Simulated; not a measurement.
# Re-Os-Os-Re stack of (100) layers: electron–phonon coupling and resistivity, part 4 of 5

The plan: relax Re-Os-Os-Re stack of (100) layers, check its phonons, and, if the lattice is stable, compute its Eliashberg function and ρ(T).

DFT PBEsol, scalar-relativistic, plane waves, PAW; PAW set soft_1.

So far, coupling constant λ: step 7 (resistivity: q 3×3×1, k 9×9×1, scattering 12×12×1) 0.919. Also log mean phonon energy ħω_log (meV): step 7 13.4.

### Step 8. Coupling and resistivity: scattering mesh 20×20×1

The next rung changes the scattering mesh, which samples the Fermi surface.

input.yaml

```yaml
crystal:
  lattice:
    - [2.6649285788, 0.0, 0.0]
    - [0.0, 2.6649285788, 0.0]
    - [0.0, 0.0, 35.2952772987]
  atoms:
    - { symbol: Re, position: [0.0, 0.0, 0.1563866118] }
    - { symbol: Os, position: [0.5, 0.5, 0.2088183787] }
    - { symbol: Os, position: [0.0, 0.0, 0.2656824974] }
    - { symbol: Re, position: [0.5, 0.5, 0.3181142643] }
  periodic: [true, true, false]
kpoints:
  mp_grid: { grid: [9, 9, 1] }
hamiltonian:
  xc: pbesol
  pseudopotentials: { kind: paw, paw: { folder: soft_1 }, xc_functional: pbe }
scf:
  occupations: { method: methfessel_paxton, width: 0.2 }
output:
  eigenvalues: true
phonons:
  method: dfpt
  qmesh: [3, 3, 1]
  temperatures: { t_max: 1000, t_step: 50 }
  qpath:
    path: [[0.0, 0.0, 0.0], [0.0, 0.5, 0.0], [0.5, 0.5, 0.0], [0.0, 0.0, 0.0]]
    npoints: 10
  electrical_resistivity:
    mesh: [20, 20, 1]
    temperatures: [20.0, 50.0, 77.0, 100.0, 150.0, 200.0, 300.0, 400.0, 600.0, 800.0]
  superconductivity: { mesh: [20, 20, 1] }
```

The run is started by

```console
> dft run input.yaml --threads 4 --pin off --max-ram 12288MiB --backend cpu --events-out ev --progress --plain --runs-dir out
```

Numbers of over 12 decimals in the logs are rounded to 6 here.

The log of the run:

```text
[...]
Crystal: 4 atoms, lattice volume = 250.662 Å³
Basis set: ecut = 420 eV, 4897 PW (Γ), exchange–correlation on 36×36×480 points (8 copies of the dense FFT grid, shifted against one another)
Bands: 38, of which v1, the nominal top of the filled ones, is band 31 counted from 1 (30 counted from 0)
Symmetry: 16 space group operations
k-points: 15 of 81 (irreducible under 8 space group operations)
[...]
SCF iter   1: F=—  HF=-43979.034708 eV  |F-HF|=—  |Δ(HF+E_count)|=         —  Δρ=3.25e-2  dr2=1.25e1  ethr=3.10e-3  ⟨swp⟩=16.2  Hψ=4438  notcnv=0
[...]
SCF iter  14: F=-43977.290197 eV  HF=-43977.290197 eV  |F-HF|=9.46e-11  |Δ(HF+E_count)|=  1.24e-10  S|Δr|=    0.00e0  Δρ=2.47e-8  dr2=4.58e-12  ethr=1.00e-12  ⟨swp⟩=18.9  Hψ=4710  notcnv=0
SCF 1 converged in 14 iterations: F = -43977.290197 eV  dr2 = 4.58e-12
[...]
k-points: 15 of 81
SCF iter   1: F=—  HF=-43979.034708 eV  |F-HF|=—  |Δ(HF+E_count)|=         —  Δρ=3.25e-2  dr2=1.25e1  ethr=3.10e-3  ⟨swp⟩=16.2  Hψ=4438  notcnv=0
[...]
SCF iter  14: F=-43977.290197 eV  HF=-43977.290197 eV  |F-HF|=1.31e-10  |Δ(HF+E_count)|=  1.38e-10  S|Δr|=    0.00e0  Δρ=2.44e-8  dr2=4.48e-12  ethr=1.00e-12  ⟨swp⟩=4.5  Hψ=1628  notcnv=0
SCF 2 converged in 14 iterations: F = -43977.290197 eV  dr2 = 4.48e-12
[...]
SCF converged after 14 iterations
[...]
Free energy (F): -43977.290197 eV
[...]
Internal energy: -43977.297297 eV  (E = F + TS)
E sigma→0 (E₀):  -43977.291972 eV
Entropy (-TS):   0.007100 eV (1.775 meV/atom)
Fermi energy:    -5.091157 eV
[...]
--- Band table (eV; the first three rows and the last of 15) ---
  k-point 0: bands = [... 27 lower, -6.3560, -5.8953, -5.8953, -5.5449, -5.0439, -4.3827, -3.6304, -3.2693, ... 3 higher]
  k-point 1: bands = [... 27 lower, -6.0920, -6.0608, -5.8822, -5.4945, -5.3109, -4.5749, -4.5433, -4.5224, ... 3 higher]
  k-point 2: bands = [... 27 lower, -6.9155, -6.6260, -6.2437, -5.5883, -5.3520, -4.9808, -4.9751, -4.2540, ... 3 higher]
  k-point 14: bands = [... 27 lower, -4.6135, -3.8493, -3.7341, -3.0382, -2.9488, -2.6388, -2.0819, -1.4474, ... 3 higher]
[...]
ASR residual: 2.099e-5 → 0.000e0 eV/Å²; symmetrization residual: 2.774e-7 eV/Å²
[...]
ASR residual per site (eV/Å²): 2.09e-5 1.06e-5 1.08e-5 2.10e-5
[...]
--- Phonons (arbitrary-q DFPT): 3 irreducible q on the 3×3×1 mesh ---
[...]
interpolated dispersion: 31 rows × 12 modes
[...]
--- Electrical resistivity: potentials and phonons of a 3×3×1 supercell ---
[...]
at the Fermi level of each mesh (of a tensor half of its trace):
[...]
20×20×1                     2.1737              4.2128    1.0834    1.1222          13.017
        10×10×1                     1.8500              4.5023    0.8312    0.9270          13.416
          5×5×1                     1.7883              3.3633    0.7178    0.6438          13.544
  resistivity on the deck's mesh, µΩ·cm:
[...]
20.00     1.4041e-1              no     1.4041e-1     1.4041e-1      0.0000e0       3.1423e-1         1.6501e-1
     50.00      4.4548e0              no      4.4548e0      4.4548e0      0.0000e0        5.8328e0          4.4235e0
     77.00      1.1775e1              no      1.1775e1      1.1775e1      0.0000e0        1.3455e1          1.1317e1
    100.00      1.8372e1              no      1.8372e1      1.8372e1      0.0000e0        2.0116e1          1.7492e1
    150.00      3.2070e1              no      3.2070e1      3.2070e1      0.0000e0        3.4114e1          3.0364e1
    200.00      4.4987e1              no      4.4987e1      4.4987e1      0.0000e0        4.7520e1          4.2565e1
    300.00      6.9805e1              no      6.9805e1      6.9805e1      0.0000e0        7.3467e1          6.6104e1
    400.00      9.4211e1              no      9.4211e1      9.4211e1      0.0000e0        9.9015e1          8.9335e1
    600.00      1.4269e2              no      1.4269e2      1.4269e2      0.0000e0        1.4973e2          1.3562e2
    800.00      1.9016e2              no      1.9016e2      1.9016e2      0.0000e0        1.9948e2          1.8103e2
  sheet resistance at 20 K: 0.3978 Ω
[...]
sheet resistance at 50 K: 12.62 Ω
[...]
sheet resistance at 77 K: 33.36 Ω
[...]
sheet resistance at 100 K: 52.05 Ω
[...]
sheet resistance at 150 K: 90.86 Ω
[...]
sheet resistance at 200 K: 127.5 Ω
[...]
sheet resistance at 300 K: 197.8 Ω
[...]
sheet resistance at 400 K: 266.9 Ω
[...]
sheet resistance at 600 K: 404.3 Ω
[...]
sheet resistance at 800 K: 538.8 Ω
[...]
vibrations of 9 cells: unjudged by the run; compare a larger repeat
[...]
--- Superconductivity: potentials and phonons of a 3×3×1 supercell ---
           mesh         λ    ħω_log (meV)  μ* declared at (meV)
        20×20×1    1.0834          13.017               14.781
        10×10×1    0.8312          13.416               15.013
          5×5×1    0.7178          13.544               14.883
  λ by the species' shares of the modes' patterns: Re 0.6301, Os 0.4532
[...]
0.08     12.854        13.846        13.604        13.694        14.206        14.256         14.242
      0.10     11.827        12.658        12.279        12.368        12.918        12.966         12.952
      0.12     10.814        11.509        11.006        11.091        11.683        11.727         11.714
      0.13     10.314        10.949        10.390        10.473        11.086        11.128         11.115
      0.14      9.818        10.399         9.789         9.869        10.503        10.543         10.530
      0.16      8.843         9.327         8.633         8.704         9.383         9.416          9.405
      0.20      6.977         7.307         6.518         6.567         7.333         7.351          7.345
[...]
vibrations of 9 cells: unjudged by the run; compare a larger repeat
[...]
```

Run time: 9.4 min. Hardware: 4 threads of Arm Neoverse V1, shared host; peak memory 3.2 GiB; 36 min of CPU time.

This step gave:

- sheet resistance 300K: 197.8 Ω/square, mean in the plane
- resistivity at 300 K: 69.8 μΩ cm, mean of the axes, of the whole cell with its vacuum
- coupling constant λ: 1.083
- density of states at the Fermi level: 2.174 states/eV a spin and cell
- log mean phonon energy ħω_log: 13.02 meV
- transport coupling constant λ_tr: 1.122, 1.122, 0 (xx, yy, zz)
- Drude plasma energy: 4.213, 4.213, 0 eV (xx, yy, zz), of the whole cell with its vacuum
- second-moment phonon energy ħω₂: 14.78 meV

Solved on the 3×3×1 mesh alone; all other wavevectors are interpolated. Phonon branches along the path, in cm⁻¹:

| point | branch 1 | branch 2 | branch 3 | branch 4 | branch 9 | branch 10 | branch 11 | branch 12 |
| --- | --- | --- | --- | --- | --- | --- | --- | --- |
| Γ | 0 | 0 | 0 | 67 | 136 | 136 | 166 | 191 |
| halfway | 58 | 62 | 77 | 83 | 157 | 167 | 180 | 182 |
| X | 67 | 67 | 100 | 100 | 177 | 177 | 212 | 212 |
| halfway | 95 | 95 | 105 | 105 | 169 | 169 | 200 | 200 |
| M | 70 | 70 | 131 | 131 | 175 | 175 | 197 | 197 |
| halfway | 83 | 94 | 103 | 108 | 157 | 161 | 189 | 190 |
| Γ | 0 | 0 | 0 | 67 | 136 | 136 | 166 | 191 |

The Eliashberg function α²F has structure finer than the step of the table below, so its rows give means over 0.5 meV, whole bins alone (the curve runs from 0.103 to 26.2 meV). Peaks (meV: height): α²F 11.21: 0.530, 12.44: 1.05, 13.47: 0.795, 15.73: 0.940, 16.76: 1.05, 18.40: 0.393, 21.08: 0.577; α²F tr 11.21: 0.675, 12.44: 1.07, 15.94: 0.941, 16.76: 1.36, 18.40: 0.453, 21.08: 0.573, 24.37: 0.544.

Eliashberg function α²F against phonon energy; means over each step:

| phonon energy (meV) | α²F | α²F tr |
| --- | --- | --- |
| 0.5 | 1.0e-4 | 5.3e-5 |
| 1.0 | 6.5e-4 | 2.6e-4 |
| 1.5 | 0.00206 | 7.2e-4 |
| 2.0 | 0.00522 | 0.00193 |
| 2.5 | 0.0120 | 0.00464 |
| 3.0 | 0.0143 | 0.00631 |
| 3.5 | 0.0173 | 0.00844 |
| 4.0 | 0.0191 | 0.00994 |
| 4.5 | 0.0207 | 0.0114 |
| 5.0 | 0.0251 | 0.0144 |
| 5.5 | 0.0282 | 0.0165 |
| 6.0 | 0.0314 | 0.0187 |
| 6.5 | 0.0357 | 0.0220 |
| 7.0 | 0.0426 | 0.0277 |
| 7.5 | 0.0744 | 0.0633 |
| 8.0 | 0.188 | 0.221 |
| 8.5 | 0.331 | 0.374 |
| 9.0 | 0.448 | 0.491 |
| 9.5 | 0.424 | 0.448 |
| 10.0 | 0.397 | 0.434 |
| 10.5 | 0.410 | 0.480 |
| 11.0 | 0.467 | 0.581 |
| 11.5 | 0.397 | 0.443 |
| 12.0 | 0.246 | 0.220 |
| 12.5 | 0.716 | 0.780 |
| 13.0 | 0.405 | 0.459 |
| 13.5 | 0.644 | 0.471 |
| 14.0 | 0.641 | 0.519 |
| 14.5 | 0.631 | 0.610 |
| 15.0 | 0.661 | 0.711 |
| 15.5 | 0.788 | 0.811 |
| 16.0 | 0.876 | 0.903 |
| 16.5 | 0.772 | 0.871 |
| 17.0 | 0.647 | 0.838 |
| 17.5 | 0.300 | 0.376 |
| 18.0 | 0.262 | 0.305 |
| 18.5 | 0.304 | 0.336 |
| 19.0 | 0.185 | 0.186 |
| 19.5 | 0.212 | 0.235 |
| 20.0 | 0.235 | 0.288 |
| 20.5 | 0.466 | 0.465 |
| 21.0 | 0.478 | 0.489 |
| 21.5 | 0.413 | 0.389 |
| 22.0 | 0.399 | 0.356 |
| 22.5 | 0.274 | 0.259 |
| 23.0 | 0.172 | 0.133 |
| 23.5 | 0.127 | 0.111 |
| 24.0 | 0.224 | 0.271 |
| 24.5 | 0.315 | 0.443 |
| 25.0 | 0.160 | 0.214 |
| 25.5 | 0.110 | 0.145 |

Of the whole cell with its vacuum, so only the sheet resistance is a property of the layer; the means are those of the plane. Resistivity, by row:

| T (K) | ρ_xx (μΩ cm) | ρ_yy | ρ_zz | ρ by Ziman's lowest order, mean | ρ by relaxation times, mean | within 2 % of the coarser mesh |
| --- | --- | --- | --- | --- | --- | --- |
| 20 | 0.1404 | 0.1404 | - | 0.3142 | 0.165 | no |
| 50 | 4.455 | 4.455 | - | 5.833 | 4.424 | no |
| 77 | 11.77 | 11.77 | - | 13.46 | 11.32 | no |
| 100 | 18.37 | 18.37 | - | 20.12 | 17.49 | no |
| 150 | 32.07 | 32.07 | - | 34.11 | 30.36 | no |
| 200 | 44.99 | 44.99 | - | 47.52 | 42.56 | no |
| 300 | 69.8 | 69.8 | - | 73.47 | 66.1 | no |
| 400 | 94.21 | 94.21 | - | 99.02 | 89.34 | no |
| 600 | 142.7 | 142.7 | - | 149.7 | 135.6 | no |
| 800 | 190.2 | 190.2 | - | 199.5 | 181 | no |

The cell's resistivity over its height. Table of sheet resistance, along x by temperature:

| temperature (K) | sheet resistance, along x (Ω/square) |
| --- | --- |
| 20 | 0.398 |
| 50 | 12.6 |
| 77 | 33.4 |
| 100 | 52.0 |
| 150 | 90.9 |
| 200 | 128 |
| 300 | 198 |
| 400 | 267 |
| 600 | 404 |
| 800 | 539 |

Some points of the scattering mesh along the symmetry lines, up to three branches each (those of largest λ), at most 39 rows; the frequencies are those of the scattering step, which can differ from the solved and plainly interpolated ones; single rows converge slowly. Mode couplings:

| q1 | q2 | q3 | branch | ħω (meV) | λ_q | half width (meV) |
| --- | --- | --- | --- | --- | --- | --- |
| 0 | 0.3 | 0 | 1 | 7.64 | 0.113 | 0.0452 |
| 0 | 0.3 | 0 | 4 | 11.71 | 0.408 | 0.382 |
| 0 | 0.3 | 0 | 5 | 13.72 | 0.158 | 0.203 |
| 0.1 | 0.5 | 0 | 1 | 9.43 | 0.379 | 0.23 |
| 0.1 | 0.5 | 0 | 2 | 9.43 | 0.379 | 0.23 |
| 0.1 | 0.5 | 0 | 5 | 14.39 | 0.0889 | 0.126 |
| 0.4 | 0.5 | 0 | 1 | 9.47 | 0.252 | 0.154 |
| 0.4 | 0.5 | 0 | 2 | 9.47 | 0.252 | 0.154 |
| 0.4 | 0.5 | 0 | 3 | 15.74 | 0.217 | 0.367 |
| 0.3 | 0.3 | 0 | 1 | 10.43 | 0.256 | 0.19 |
| 0.3 | 0.3 | 0 | 4 | 14.99 | 0.133 | 0.204 |
| 0.3 | 0.3 | 0 | 6 | 16.05 | 0.114 | 0.201 |

The Eliashberg function α²F has structure finer than the step of the table below, so its rows give means over 1 meV, whole bins alone (the curve runs from 0.103 to 26.2 meV). Peaks (meV: height): α²F 11.2: 0.530, 12.4: 1.05, 13.5: 0.795, 15.7: 0.940, 16.8: 1.05, 18.4: 0.393, 21.1: 0.577; Re 8.7: 0.357, 12.4: 0.454, 13.5: 0.568, 16.1: 0.620, 16.8: 0.647, 18.4: 0.271, 21.1: 0.285; Os 11.2: 0.250, 12.4: 0.592, 13.5: 0.227, 15.7: 0.357, 16.8: 0.407, 20.5: 0.403, 24.4: 0.325.

Eliashberg function α²F against phonon energy; means over each step:

| phonon energy (meV) | α²F | Re | Os |
| --- | --- | --- | --- |
| 1 | 7.6e-4 | 3.6e-4 | 3.5e-4 |
| 2 | 0.00590 | 0.00311 | 0.00275 |
| 3 | 0.0147 | 0.00796 | 0.00672 |
| 4 | 0.0191 | 0.0107 | 0.00837 |
| 5 | 0.0249 | 0.0147 | 0.0102 |
| 6 | 0.0315 | 0.0196 | 0.0119 |
| 7 | 0.0434 | 0.0281 | 0.0153 |
| 8 | 0.185 | 0.148 | 0.0368 |
| 9 | 0.430 | 0.272 | 0.158 |
| 10 | 0.405 | 0.213 | 0.192 |
| 11 | 0.448 | 0.245 | 0.203 |
| 12 | 0.385 | 0.220 | 0.165 |
| 13 | 0.531 | 0.336 | 0.195 |
| 14 | 0.656 | 0.474 | 0.182 |
| 15 | 0.670 | 0.438 | 0.232 |
| 16 | 0.826 | 0.524 | 0.301 |
| 17 | 0.617 | 0.374 | 0.243 |
| 18 | 0.283 | 0.197 | 0.0862 |
| 19 | 0.213 | 0.0843 | 0.129 |
| 20 | 0.286 | 0.0896 | 0.197 |
| 21 | 0.459 | 0.195 | 0.264 |
| 22 | 0.378 | 0.183 | 0.195 |
| 23 | 0.177 | 0.0665 | 0.110 |
| 24 | 0.231 | 0.0376 | 0.193 |
| 25 | 0.183 | 0.0247 | 0.159 |

λ by element:

| share in the modes' patterns | λ |
| --- | --- |
| Re | 0.6301 |
| Os | 0.4532 |

λ by pair of elements:

| motions of the sites of | λ |
| --- | --- |
| Re-Re | 0.8062 |
| Re-Os | -0.1827 |
| Os-Os | 0.4599 |

Largest shares of lambda; single rows converge slowly. Strongest modes:

| q1 | q2 | q3 | star | branch | ħω (meV) | λ_q | half width (meV) |
| --- | --- | --- | --- | --- | --- | --- | --- |
| 0 | 0.05 | 0 | 4 | 3 | 2.389 | 0.8665 | 0.03376 |
| 0.05 | 0.05 | 0 | 4 | 2 | 2.883 | 0.829 | 0.04706 |
| 0.05 | 0.25 | 0 | 8 | 4 | 10.49 | 0.3732 | 0.2805 |
| 0.4 | 0.45 | 0 | 8 | 3 | 15.68 | 0.3673 | 0.6168 |
| 0.05 | 0.1 | 0 | 8 | 3 | 5.046 | 0.3519 | 0.06118 |
| 0.1 | 0.35 | 0 | 8 | 5 | 13.37 | 0.3454 | 0.4218 |
| 0.05 | 0.3 | 0 | 8 | 4 | 11.84 | 0.3291 | 0.3152 |
| 0.05 | 0.45 | 0 | 8 | 2 | 8.851 | 0.3191 | 0.1707 |

300 K. The cumulative share of the conductivity, along x by mean free path:

| mean free path (nm) | cumulative share of the conductivity, along x |
| --- | --- |
| 0.447 | 0.00709 |
| 0.501 | 0.00833 |
| 0.562 | 0.0104 |
| 0.631 | 0.0139 |
| 0.708 | 0.0178 |
| 0.794 | 0.0205 |
| 0.891 | 0.0240 |
| 1 | 0.0333 |
| 1.12 | 0.0502 |
| 1.26 | 0.0761 |
| 1.41 | 0.0905 |
| 1.58 | 0.101 |
| 1.78 | 0.130 |
| 2.00 | 0.199 |
| 2.24 | 0.284 |
| 2.51 | 0.377 |
| 2.82 | 0.469 |
| 3.16 | 0.643 |
| 3.55 | 0.782 |
| 3.98 | 0.939 |
| 4.47 | 0.997 |
| 5.01 | 0.999 |

Resistivity by mesh:

| mesh | T (K) | mean rho (μΩ cm) |
| --- | --- | --- |
| 20x20x1 | 20 | 0.1404 |
| 20x20x1 | 300 | 69.8 |
| 20x20x1 | 800 | 190.2 |
| 10x10x1 | 20 | 0.1047 |
| 10x10x1 | 300 | 54.59 |
| 10x10x1 | 800 | 158.7 |
| 5x5x1 | 20 | 0.1268 |
| 5x5x1 | 300 | 66.55 |
| 5x5x1 | 800 | 177.7 |

Rigid bands, phonons held. Density of states per spin and coupling constant against shift of the Fermi level:

| shift of the Fermi level (eV) | N (states/eV a spin) | λ |
| --- | --- | --- |
| -0.075 | 1.87 | 0.994 |
| -0.070 | 1.88 | 0.996 |
| -0.065 | 1.91 | 1.02 |
| -0.060 | 1.96 | 1.05 |
| -0.055 | 1.96 | 1.05 |
| -0.050 | 1.96 | 1.05 |
| -0.045 | 1.93 | 1.02 |
| -0.040 | 1.93 | 1.01 |
| -0.035 | 1.94 | 1.00 |
| -0.030 | 1.94 | 0.995 |
| -0.025 | 2.01 | 1.03 |
| -0.020 | 2.09 | 1.06 |
| -0.015 | 2.18 | 1.09 |
| -0.010 | 2.20 | 1.09 |
| -0.005 | 2.18 | 1.08 |
| 0.000 | 2.17 | 1.08 |
| 0.005 | 2.21 | 1.09 |
| 0.010 | 2.23 | 1.10 |
| 0.015 | 2.25 | 1.10 |
| 0.020 | 2.25 | 1.10 |
| 0.025 | 2.25 | 1.09 |
| 0.030 | 2.25 | 1.10 |
| 0.035 | 2.26 | 1.10 |
| 0.040 | 2.27 | 1.10 |
| 0.045 | 2.25 | 1.09 |
| 0.050 | 2.25 | 1.08 |
| 0.055 | 2.24 | 1.07 |
| 0.060 | 2.23 | 1.06 |
| 0.065 | 2.73 | 1.52 |
| 0.070 | 2.23 | 1.05 |
| 0.075 | 2.24 | 1.05 |

The share of the Fermi-level states by lambda of a state:

| lambda of a state | share of the Fermi-level states |
| --- | --- |
| 0.708 | 0.0104 |
| 0.758 | 0.0721 |
| 0.807 | 0.0767 |
| 0.857 | 0.130 |
| 0.907 | 0.108 |
| 0.957 | 0.0597 |
| 1.010 | 0.0477 |
| 1.060 | 0.0371 |
| 1.110 | 0.0309 |
| 1.160 | 0.0555 |
| 1.210 | 0.0887 |
| 1.260 | 0.032 |
| 1.300 | 0.0744 |
| 1.350 | 0.113 |
| 1.400 | 0.013 |
| 1.450 | 0 |
| 1.500 | 0 |
| 1.550 | 2.0e-4 |
| 1.600 | 0 |
| 1.650 | 0.0307 |
| 1.700 | 0 |
| 1.750 | 0.01 |
| 1.800 | 0 |
| 1.850 | 0.0099 |

No LO-TO term; unit eigenvectors of the mass-weighted matrix. Modes at Γ, with each element's share of the kinetic energy:

| mode | frequency (cm⁻¹) | symmetry | Re % | Os % |
| --- | --- | --- | --- | --- |
| 1 | 0.0 | unnamed | 49 | 51 |
| 2 | 0.0 | unnamed | 49 | 51 |
| 3 | 0.0 | unnamed | 49 | 51 |
| 4 | 67.4 | Eg | 62 | 38 |
| 5 | 67.4 | Eg | 62 | 38 |
| 6 | 106.8 | A1g | 97 | 3 |
| 7 | 129.3 | Eg | 38 | 62 |
| 8 | 129.3 | Eg | 38 | 62 |
| 9 | 136.5 | Eu | 51 | 49 |
| 10 | 136.5 | Eu | 51 | 49 |
| 11 | 166.5 | A1g | 3 | 97 |
| 12 | 191.1 | A2u | 51 | 49 |

Displacements in mode 5 (67.4 cm⁻¹), the largest set to 1:
```
Re1  0.60 -1.00  0.00
Os2  0.46 -0.77  0.00
Os3 -0.46  0.77  0.00
Re4 -0.60  1.00  0.00
```

Displacements in mode 12 (191.1 cm⁻¹), the largest set to 1:
```
Re1  0.00  0.00  1.00
Os2  0.00  0.00 -0.98
Os3  0.00  0.00 -0.98
Re4  0.00  0.00  1.00
```

The self-energy step met imaginary modes, so this run fell back to plain Fourier phonons and is not comparable with runs that kept it. Some states were left unconverged by the eigensolver. By its own test the run is not converged in the mesh. λ = 1.08 and 198 Ω per square at 300 K, against 0.919 and 193 in the run with q 3×3×1, k 9×9×1, scattering 12×12×1 (+17.9 % and +2.3 %). The run's own test puts 22 % between its two finest meshes on the component of the resistivity at 300 K that moves most, more than that change. By the run's own test λ moves by 23 % between its two finest scattering meshes. A coarser mesh gave an imaginary mode at a wavevector that this mesh lacks.

(Part 4 of 5 ends here.)

[Logs are printed without paths, hosts, clocks, repeated set-up lines and the standing remarks that a program may print on its own settings, such as how far it seeks lower states.]

[Hosts, paths, dates, database ids (printed as entryN), source tags and the programs' standing remarks are cut or masked in the printed files.]
